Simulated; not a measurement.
# Simulated STM of Ru(0001)-(2x2)-Te, fcc site, part 3 of 3

Aim: Tersoff-Hamann images and vacuum spectra of Ru(0001)-(2x2)-Te, fcc site.

Plane-wave DFT, PBE, built-in PAW (the session's first sound run).

So far, work function, upper face (eV): step 2 (relaxation) 4.52; step 3 (band densities for the images) 4.51.

### 4. The same run with other settings

Level of this step: plane-wave DFT, PBE, built-in PAW; Tersoff-Hamann images.

A run with a changed input: it repeats the earlier run that gave the images with kpoints.mp_grid.grid from [12, 12, 1] to [3, 3, 1]; its output block differs too.

Contents of input.yaml:

```yaml
crystal:
  lattice:
    - [5.4, 0.0, 0.0]
    - [2.7, 4.6765371804, 0.0]
    - [0.0, 0.0, 25.8561473571]
  atoms:
    - { symbol: Ru, position: [0.3333333333, 0.3333333333, 0.3287419383] }
    - { symbol: Ru, position: [0.3333333333, 0.8333333333, 0.3287419383] }
    - { symbol: Ru, position: [0.8333333333, 0.3333333333, 0.3287419383] }
    - { symbol: Ru, position: [0.8333333333, 0.8333333333, 0.3287419383] }
    - { symbol: Ru, position: [0.0, 0.0, 0.4114456749] }
    - { symbol: Ru, position: [0.0, 0.5, 0.4114456749] }
    - { symbol: Ru, position: [0.5, 0.0, 0.4114456749] }
    - { symbol: Ru, position: [0.5, 0.5, 0.4114456749] }
    - { symbol: Ru, position: [0.3337928578, 0.3337928578, 0.4951009468] }
    - { symbol: Ru, position: [0.3337928578, 0.8324142844, 0.4951009468] }
    - { symbol: Ru, position: [0.8324142844, 0.3337928578, 0.4951009468] }
    - { symbol: Ru, position: [0.8333333333, 0.8333333333, 0.4930469162] }
    - { symbol: Ru, position: [-0.0004780912, -0.0004780912, 0.5757338536] }
    - { symbol: Ru, position: [-0.0004780912, 0.5009561824, 0.5757338536] }
    - { symbol: Ru, position: [0.5009561824, -0.0004780912, 0.5757338536] }
    - { symbol: Ru, position: [0.5, 0.5, 0.575967426] }
    - { symbol: Te, position: [0.1666666667, 0.1666666667, 0.6585815601] }
kpoints:
  mp_grid: { grid: [3, 3, 1] }
hamiltonian:
  xc: pbe
scf:
  occupations: { method: fermi_dirac, width: 0.05 }
  convergence: { dr2_threshold: 1.0e-09 }
  n_extra_bands: 33
efield:
  axis: 3
  dipole_correction: true
  ramp_position: 0.97
  ramp_width: 0.06
output:
  band_densities: [{ e_range: [-0.7, 0] }, { e_range: [0, 0.7] }]
  write_potential: true
  write_density: true
  volumetric_format: npy
```

Command:

```bash
> dft run input.yaml --threads 4 --pin off --max-ram 6144MiB --backend cpu --events-out ev --progress --plain --runs-dir out
```

Numbers of over 12 decimals in the logs are rounded to 6 here.

Output:

```text
[...]
Crystal: 17 atoms, lattice volume = 652.953 Å³
Basis set: ecut = 420 eV, 12657 PW (Γ)
Bands: 169, of which v1, the nominal top of the filled ones, is band 136 counted from 1 (135 counted from 0)
Symmetry: 6 space group operations
[...]
k-points: 3 of 9 (time reversal used)
[...]
SCF iter   1: F=—  HF=-101033.178296 eV  |F-HF|=—  |Δ(HF+E_count)|=         —  Δρ=1.58e-2  dr2=1.83e1  ethr=1.77e-3  p=0.172 e·Å  D=4.76e-2 V/Å  ΔV_dip=-1.23 eV  dr2_dipole=4.99e0  V_vac-E_F(+/−)=3.53/4.76 eV  ⟨swp⟩=7.7  Hψ=2094  notcnv=0  defer=14
[...]
SCF iter  12: F=-101032.735720 eV  HF=-101032.735720 eV  |F-HF|=5.82e-10  |Δ(HF+E_count)|=   1.86e-8  Δρ=3.17e-7  dr2=8.20e-10  ethr=1.00e-12  p=0.059 e·Å  D=1.62e-2 V/Å  ΔV_dip=-0.42 eV  dr2_dipole=1.65e-12  V_vac-E_F(+/−)=4.49/4.91 eV  ⟨swp⟩=14.0  Hψ=1655  notcnv=0
SCF 1 converged in 12 iterations: F = -101032.735720 eV  dr2 = 8.20e-10
[...]
SCF converged after 12 iterations
Free energy (F): -101032.735720 eV
[...]
Internal energy: -101032.612007 eV  (E = F + TS)
E sigma→0 (E₀):  -101032.673864 eV
Entropy (-TS):   -0.123713 eV (-7.277 meV/atom)
Fermi energy:    5.424986 eV
Dipole field:    D = 0.016241 V/Å  (p = 0.058604 e·Å, saw-weighted, corrected)
Work function:   Φ+ = 4.4946 eV   Φ− = 4.9146 eV
[...]
--- Band table (eV) ---
  k-point 0: bands = [... 132 lower, 5.7463, 5.7463, 6.1145, 6.2770, 6.2770, 6.4330, 6.4819, 6.4819, ... 29 higher]
  k-point 1: bands = [... 132 lower, 4.9326, 5.0066, 5.0937, 5.1529, 5.3291, 5.5900, 5.6273, 5.7078, ... 29 higher]
  k-point 2: bands = [... 132 lower, 4.7305, 4.8609, 4.8967, 4.9722, 5.3342, 5.4915, 5.5061, 5.5707, ... 29 higher]
--- Band densities, each state counted as filled ---
  window                                       electrons  max residual (eV)  cut levels
  e_range: [-0.7, 0]                           10.222222             2.1e-6           0
  e_range: [0, 0.7]                            14.888889             5.0e-4           0
```

Wall time 26 s (4 threads of Arm Neoverse N1, shared host); peak memory 1.7 GiB; 1.7 min of CPU time.

```csv
quantity,this run,earlier run,difference
"work function, upper face (eV)",4.495,4.511,-0.016
"work function, lower face (eV)",4.915,5.039,-0.12
dipole along the normal (e·Å),0.05860,0.07374,-0.015
decay constant at -0.7 V (Å⁻¹),1.228,1.247,-0.018
"corrugation at -0.7 V, setpoint from 3 Å (Å)",1.346,1.324,0.022
decay constant at +0.7 V (Å⁻¹),1.149,1.163,-0.014
"corrugation at +0.7 V, setpoint from 3 Å (Å)",1.369,1.010,0.36
```

What moves beyond 0.01 in its unit (for the dipole 0.5 % and 5e-5 e·Å, for corrugations under 0.1 Å a tenth of their size): dipole along the normal (-0.0151 e·Å), corrugation at +0.7 V, setpoint from 3 Å (+0.359 Å), work function, lower face (-0.124 eV), corrugation at -0.7 V, setpoint from 3 Å (+0.0217 Å) and decay constant at -0.7 V (-0.0184 Å⁻¹), among others.

The change shows in the results, which are not taken further.

### 5. A changed input

Another changed input: it repeats the earlier run that gave the images with efield.dipole_correction from true to false and efield.amplitude to 0.3; its output block differs too.

Edit input.yaml of step 4 so:

```diff
@@ -24,3 +24,3 @@
 kpoints:
-  mp_grid: { grid: [3, 3, 1] }
+  mp_grid: { grid: [12, 12, 1] }
 hamiltonian:
@@ -33,5 +33,6 @@
   axis: 3
-  dipole_correction: true
+  dipole_correction: false
   ramp_position: 0.97
   ramp_width: 0.06
+  amplitude: 0.3
 output:
```

Output:

```text
[...]
Crystal: 17 atoms, lattice volume = 652.953 Å³
Basis set: ecut = 420 eV, 12657 PW (Γ)
Bands: 169, of which v1, the nominal top of the filled ones, is band 136 counted from 1 (135 counted from 0)
Symmetry: 6 space group operations
[...]
k-points: 19 of 144 (time reversal used)
[...]
SCF iter   1: F=—  HF=-101039.966890 eV  |F-HF|=—  |Δ(HF+E_count)|=         —  Δρ=6.60e-2  dr2=6.58e2  ethr=1.77e-3  p=0.172 e·Å  V_vac-E_F(+/−)=8.10/1.49 eV  ⟨swp⟩=8.1  Hψ=13973  notcnv=0  defer=144
[...]
SCF iter  13: F=-101033.140179 eV  HF=-101033.140179 eV  |F-HF|=2.47e-10  |Δ(HF+E_count)|=   2.74e-9  Δρ=2.68e-7  dr2=8.28e-10  ethr=1.00e-12  p=0.964 e·Å  V_vac-E_F(+/−)=8.23/2.33 eV  ⟨swp⟩=13.9  Hψ=15419  notcnv=0
SCF 1 converged in 13 iterations: F = -101033.140179 eV  dr2 = 8.28e-10
[...]
SCF converged after 13 iterations
Free energy (F): -101033.140179 eV
[...]
Internal energy: -101032.980253 eV  (E = F + TS)
E sigma→0 (E₀):  -101033.060216 eV
Entropy (-TS):   -0.159926 eV (-9.407 meV/atom)
Fermi energy:    5.138396 eV
Dipole field:    D = 0.267059 V/Å  (p = 0.963670 e·Å, saw-weighted)
Work function:   not extracted (applied field tilts the vacuum); planar V_es + V_field profile in the machine report
[...]
--- Band table (eV; the first three rows and the last of 19) ---
  k-point 0: bands = [... 132 lower, 5.5357, 5.5357, 5.8617, 6.0581, 6.0581, 6.1923, 6.2781, 6.2781, ... 29 higher]
  k-point 1: bands = [... 132 lower, 5.4770, 5.5175, 5.5231, 5.9695, 6.0564, 6.2338, 6.2463, 6.2958, ... 29 higher]
  k-point 2: bands = [... 132 lower, 5.2439, 5.3385, 5.4198, 5.6537, 5.6914, 5.9139, 6.0513, 6.1396, ... 29 higher]
  k-point 18: bands = [... 132 lower, 4.5130, 4.6435, 4.6780, 4.7494, 5.1151, 5.2859, 5.3057, 5.3594, ... 29 higher]
--- Band densities, each state counted as filled ---
  window                                       electrons  max residual (eV)  cut levels
  e_range: [-0.7, 0]                           12.458333             3.9e-6           0
  e_range: [0, 0.7]                            12.861111             3.7e-4           0
```

Run time: 3.2 min. Hardware: 4 threads; peak memory 3.6 GiB; 13 min of CPU time.

```csv
quantity,this run,earlier run,difference
dipole along the normal (e·Å),0.9637,0.07374,0.89
decay constant at -0.7 V (Å⁻¹),1.462,1.247,0.21
"corrugation at -0.7 V, setpoint from 3 Å (Å)",1.250,1.324,-0.075
decay constant at +0.7 V (Å⁻¹),1.392,1.163,0.23
"corrugation at +0.7 V, setpoint from 3 Å (Å)",0.9801,1.010,-0.030
```

The applied field differs between the two, so the dipoles differ in any case.

With the dipole correction off, the periodic images add a field of their own to the typed one.

Besides the dipole, what moves beyond 0.01 in its unit (for the dipole 0.5 % and 5e-5 e·Å, for corrugations under 0.1 Å a tenth of their size): decay constant at +0.7 V (+0.229 Å⁻¹), decay constant at -0.7 V (+0.215 Å⁻¹), corrugation at -0.7 V, setpoint from 3 Å (-0.0749 Å) and corrugation at +0.7 V, setpoint from 3 Å (-0.0298 Å).

These numbers are not those of the isolated slab.

### 6. What came out

* work function: 4.51 eV
* filled states, sample bias -0.2 V, setpoint the mean density at 3 Å: corrugation 1.0 Å, highest over Te
* filled states, sample bias -0.2 V, setpoint the mean density at 5 Å: corrugation 0.39 Å, highest over Te
* filled states, sample bias -0.7 V, setpoint the mean density at 3 Å: corrugation 1.3 Å, highest over Te
* filled states, sample bias -0.7 V, setpoint the mean density at 5 Å: corrugation 0.56 Å, highest over Te
* filled states, sample bias -1.5 V, setpoint the mean density at 3 Å: corrugation 1.2 Å, highest over Te
* filled states, sample bias -1.5 V, setpoint the mean density at 5 Å: corrugation 0.54 Å, highest over Te
* empty states, sample bias +0.2 V, setpoint the mean density at 3 Å: corrugation 1.1 Å, highest over Te
* empty states, sample bias +0.2 V, setpoint the mean density at 5 Å: corrugation 0.48 Å, highest over Te
* empty states, sample bias +0.7 V, setpoint the mean density at 3 Å: corrugation 1.0 Å, highest over Te
* empty states, sample bias +0.7 V, setpoint the mean density at 5 Å: corrugation 0.40 Å, highest over Te
* empty states, sample bias +1.5 V, setpoint the mean density at 3 Å: corrugation 1.0 Å, highest over Te
* empty states, sample bias +1.5 V, setpoint the mean density at 5 Å: corrugation 0.37 Å, highest over Te

**Reading.** The bright spots lie over Te in the filled states and over Te in the empty states, with corrugations from 0.37 to 1.3 Å. Between 3 and 5 Å the density falls as exp(−2κz) with κ from 1.08 to 1.29 Å⁻¹, so the current drops by a factor of 8.6 to 13 per ångström. The Tersoff-Hamann model takes an s-wave tip and leaves out forces between tip and sample. The in-plane cell was held at the value typed in, not relaxed. Spin-orbit coupling is left out, which matters for the bands of elements this heavy.

[Logs are printed without paths, hosts, clocks, repeated set-up lines and the standing remarks that a program may print on its own settings, such as how far it seeks lower states.]

[Hosts, paths, dates, database ids (printed as entryN), source tags and the programs' standing remarks are cut or masked in the printed files.]
